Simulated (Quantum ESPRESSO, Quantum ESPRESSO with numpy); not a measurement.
# Band extrema and thermoelectric coefficients of GeCl2 (invented, fluorite type), part 2 of 2

Wanted: the gap, valleys, effective masses and constant-relaxation-time transport of GeCl2 (invented, fluorite type).

Quantum ESPRESSO 7.5; DFT LDA, scalar-relativistic, plane waves, PseudoDojo norm-conserving pseudopotentials.

So far. Step 6 (Bands along a path): The path shows an indirect gap of 2.24 eV (valence top at L, conduction bottom between Γ and X). The least direct gap is 3.18 eV. Step 9 (Effective masses): The refined gap is 2.234 eV, 25 meV under the value on the ground-state mesh, which misses an extremum.

## (10) Transport from the interpolated bands (continued)

Rigid bands, constant relaxation time; rows that the mesh does not resolve are left out; x, y and z agree. Transport, by row, the first 40 of 48 rows:

```tsv
T (K)	doping (cm^-3, + holes)	mu - E_VBM (eV)	S x (uV/K)	sigma/tau x (1/(Ω m s))	kappa_e/tau x (W/(m K s))	S² sigma/tau x (W/(m K² s))	R_H, B along z (cm³/C)	Lorenz number (1e-8 V²/K²)	conductivity mass (m_e)	minority/majority carriers	mean S with tau ~ 1/DOS (uV/K)
300	-1.00e21	2.443	-52.2	5.79e19	3.96e14	1.57e11	-0.00571	2.28	0.487	1.00e-42	-29.8
300	-3.00e20	2.329	-102.7	1.81e19	1.21e14	1.91e11	-0.0194	2.23	0.467	2.80e-40	-62.4
300	-1.00e20	2.27	-164.1	6.42e18	4.07e13	1.73e11	-0.059	2.12	0.439	8.10e-39	-109.6
300	-3.00e19	2.226	-252	1.99e18	1.20e13	1.27e11	-0.197	2.01	0.424	1.50e-37	-193
300	-1.00e19	2.193	-341.7	6.73e17	3.98e12	7.85e10	-0.593	1.97	0.419	1.60e-36	-281.2
300	-3.00e18	2.161	-443.6	2.03e17	1.19e12	3.99e10	-1.98	1.96	0.417	1.80e-35	-382.6
300	-1.00e18	2.132	-537.8	6.76e16	3.96e11	1.96e10	-5.93	1.95	0.417	1.70e-34	-476.5
300	-1.00e17	2.072	-736	6.77e15	3.96e10	3.67e9	-59.3	1.95	0.416	1.70e-32	-674.6
300	1.00e17	0.181	817.2	2.66e15	1.49e10	1.78e9	61.2	1.87	1.06	1.70e-32	767.1
300	1.00e18	0.1214	618.8	2.66e16	1.49e11	1.02e10	6.12	1.87	1.06	1.70e-34	568.8
300	3.00e18	0.0928	524.3	7.98e16	4.47e11	2.19e10	2.04	1.87	1.06	1.90e-35	474.4
300	1.00e19	0.0611	421.1	2.66e17	1.49e12	4.71e10	0.612	1.87	1.06	1.60e-36	371.6
300	3.00e19	0.0311	328.1	7.96e17	4.51e12	8.56e10	0.204	1.89	1.06	1.70e-37	279.5
300	1.00e20	-0.0056	229.7	2.63e18	1.53e13	1.39e11	0.0612	1.94	1.07	1.20e-38	184.2
300	3.00e20	-0.0492	148.8	7.78e18	4.75e13	1.72e11	0.0204	2.04	1.09	7.60e-40	109.6
300	1.00e21	-0.1275	79.1	2.52e19	1.66e14	1.57e11	0.00606	2.2	1.12	1.10e-41	51.4
600	-1.00e21	2.43	-97	5.58e19	7.02e14	5.25e11	-0.00576	2.09	0.505	1.20e-21	-58.7
600	-3.00e20	2.303	-173	1.77e19	2.11e14	5.29e11	-0.0194	1.99	0.479	4.80e-20	-121.6
600	-1.00e20	2.225	-254.6	6.05e18	7.10e13	3.92e11	-0.0585	1.96	0.466	6.60e-19	-194.7
600	-3.00e19	2.155	-352.7	1.84e18	2.14e13	2.29e11	-0.196	1.93	0.459	8.60e-18	-289.4
600	-1.00e19	2.096	-445.7	6.16e17	7.12e12	1.22e11	-0.587	1.93	0.458	8.10e-17	-381.4
600	-3.00e18	2.033	-548.8	1.85e17	2.14e12	5.57e10	-1.96	1.93	0.457	9.10e-16	-484.2
600	-1.00e18	1.975	-643.3	6.17e16	7.13e11	2.55e10	-5.88	1.92	0.457	8.20e-15	-578.6
600	-1.00e17	1.856	-841.6	6.17e15	7.13e10	4.37e9	-58.8	1.92	0.456	8.30e-13	-776.9
600	1.00e17	0.4178	911.3	2.54e15	2.87e10	2.11e9	60.9	1.88	1.11	8.30e-13	858.1
600	1.00e18	0.2986	712.9	2.54e16	2.87e11	1.29e10	6.09	1.88	1.11	8.30e-15	659.7
600	3.00e18	0.2417	618.2	7.62e16	8.61e11	2.91e10	2.03	1.88	1.11	9.20e-16	565.1
600	1.00e19	0.1791	514.7	2.54e17	2.87e12	6.73e10	0.609	1.89	1.11	8.20e-17	461.6
600	3.00e19	0.1212	420.6	7.61e17	8.63e12	1.35e11	0.203	1.89	1.11	8.90e-18	367.8
600	1.00e20	0.0552	318.8	2.53e18	2.89e13	2.57e11	0.0608	1.91	1.11	7.40e-19	266.8
600	3.00e20	-0.0121	229.4	7.51e18	8.83e13	3.95e11	0.0202	1.96	1.13	6.70e-20	179.4
600	1.00e21	-0.1089	142	2.43e19	3.08e14	4.91e11	0.00603	2.11	1.16	3.10e-21	95
900	-1.00e21	2.409	-134.2	5.38e19	9.60e14	9.69e11	-0.00578	1.98	0.524	2.00e-14	-89.3
900	-3.00e20	2.263	-220.7	1.70e19	2.87e14	8.27e11	-0.0194	1.88	0.498	4.40e-13	-165.7
900	-1.00e20	2.161	-308.7	5.76e18	9.61e13	5.49e11	-0.0583	1.85	0.489	5.00e-12	-248.9
900	-3.00e19	2.062	-409.9	1.74e18	2.89e13	2.93e11	-0.195	1.84	0.485	6.00e-11	-348.1
900	-1.00e19	1.974	-503.7	5.82e17	9.63e12	1.48e11	-0.584	1.84	0.484	5.50e-10	-441.3
900	-3.00e18	1.881	-607.2	1.75e17	2.89e12	6.44e10	-1.95	1.84	0.484	6.20e-9	-544.6
900	-1.00e18	1.795	-701.8	5.82e16	9.63e11	2.87e10	-5.85	1.84	0.484	5.60e-8	-639.1
900	-1.00e17	1.616	-900.2	5.82e15	9.64e10	4.72e9	-58.5	1.84	0.484	5.60e-6	-837.5
```

Mean of the diagonal. The Seebeck coefficient by p-type doping:

```tsv
p-type doping (cm^-3)	300 K (μV/K)	600 K (μV/K)	900 K (μV/K)
1.0e17	817	911	971
1.0e18	619	713	773
3.0e18	524	618	678
1.0e19	421	515	574
3.0e19	328	421	480
1.0e20	230	319	378
3.0e20	149	229	286
1.0e21	79.1	142	193
```

Density of states against energy, zero at the valence-band maximum; read off at these points:

```tsv
energy (eV)	density of states (states/eV/cell)
-1.50	3.14
-1.46	3.67
-1.40	2.71
-1.30	2.38
-1.20	2.83
-1.10	3.65
-1.00	3.96
-0.90	5.10
-0.80	5.08
-0.76	5.45
-0.70	4.16
-0.60	4.41
-0.58	4.76
-0.50	3.82
-0.40	2.63
-0.30	1.40
-0.20	0.993
-0.10	0.654
0.00	0.065
0.10	0
0.20	0
0.30	0
0.40	0
0.50	0
0.60	0
0.70	0
0.80	0
0.90	0
1.00	0
1.10	0
1.20	0
1.30	0
1.40	0
1.50	0
1.60	0
1.70	0
1.80	0
1.90	0
2.00	0
2.10	0
2.20	0
2.30	0.231
2.40	0.411
2.50	0.565
2.60	0.775
2.70	0.863
2.80	0.939
2.90	1.15
3.00	1.18
3.10	1.27
3.20	1.34
3.30	1.49
3.40	1.47
3.50	1.53
3.60	1.66
3.70	1.85
```

Settings: bands on 16×16×16 points, 940 star functions (5 a point), sums on 99×99×99; no shift of the gap.

The thermal density-of-states mass of electrons, 1.6 mₑ, agrees with 1.6 mₑ from the curvature and the valley count.

## (11) What came out

| Quantity | Value |
| --- | --- |
| gap | 2.234 eV, indirect |
| valence-band maximum | L |
| conduction-band minimum | Γ–X at 0.42 |
| electron masses (mₑ) | 0.335, 0.335, 0.926 |
| electron valleys | 6 |
| hole masses (mₑ) | 0.888, 0.888, 1.43 |
| hole valleys | 4 |
| Seebeck coefficient at 300 K, n-type 1e19 cm⁻³ (x, y, z) | -342, -342, -342 µV/K |
| Seebeck coefficient at 300 K, p-type 1e19 cm⁻³ (x, y, z) | 421, 421, 421 µV/K |

**Reading.** GeCl2 (invented, fluorite type) has an indirect gap of 2.23 eV at this level, from L to Γ–X at 0.42, with conductivity masses of 0.43 mₑ (from the curvature) for electrons and 1.0 mₑ for holes. The conduction valley is anisotropic: its heaviest mass is 2.8 times its lightest. At 1e20 cm⁻³ and 300 K the power factor over τ is larger for electrons, by a factor of 1.2; equal relaxation times are assumed, which favours heavy bands. Between 1e17 and 1e18 cm⁻³ the Seebeck coefficient of holes falls by 198 µV/K, the (k/e) ln 10 = 198 µV/K a decade of a non-degenerate gas. Semilocal functionals usually give gaps that are too small, and light masses that are too light along with them. Spin–orbit coupling is left out, which can shift and split bands of the heavier elements. The structure was built on a prototype and is not known to exist; its stability against other structures was not tested. A zone-centre mode is imaginary: this structure is unstable and would distort.

Measured cost of this study's runs, whether or not they are used above (Quantum ESPRESSO's pw.x, LDA, GeCl2, 3 atoms, cutoff 78 Ry), all on 4 MPI ranks of Arm Neoverse V1, shared host:

| run | k-mesh | dense mesh | runs | wall time |
| --- | --- | --- | --- | --- |
| SCF | 6×6×6 | – | 1 | 5.4 s |
| cell relaxation | 8×8×8 | – | 1 | 83 s |
| SCF | 8×8×8 | – | 1 | 19 s |
| states at fixed density | 16×16×16 | 16×16×16 | 1 | 64 s |
| bands at fixed density | – | – | 4 | 8.7 to 73 s each |

Each time is that of one step. Some steps read the files of earlier runs, which need not all be listed here.

[Launcher and loader lines and one remark on files are left out of these logs.]

[Logs are printed without paths, hosts, clocks, repeated set-up lines and the standing remarks that a program may print on its own settings, such as how far it seeks lower states.]

[Hosts, paths, dates, database ids (printed as entryN), source tags and the programs' standing remarks are cut or masked in the printed files.]
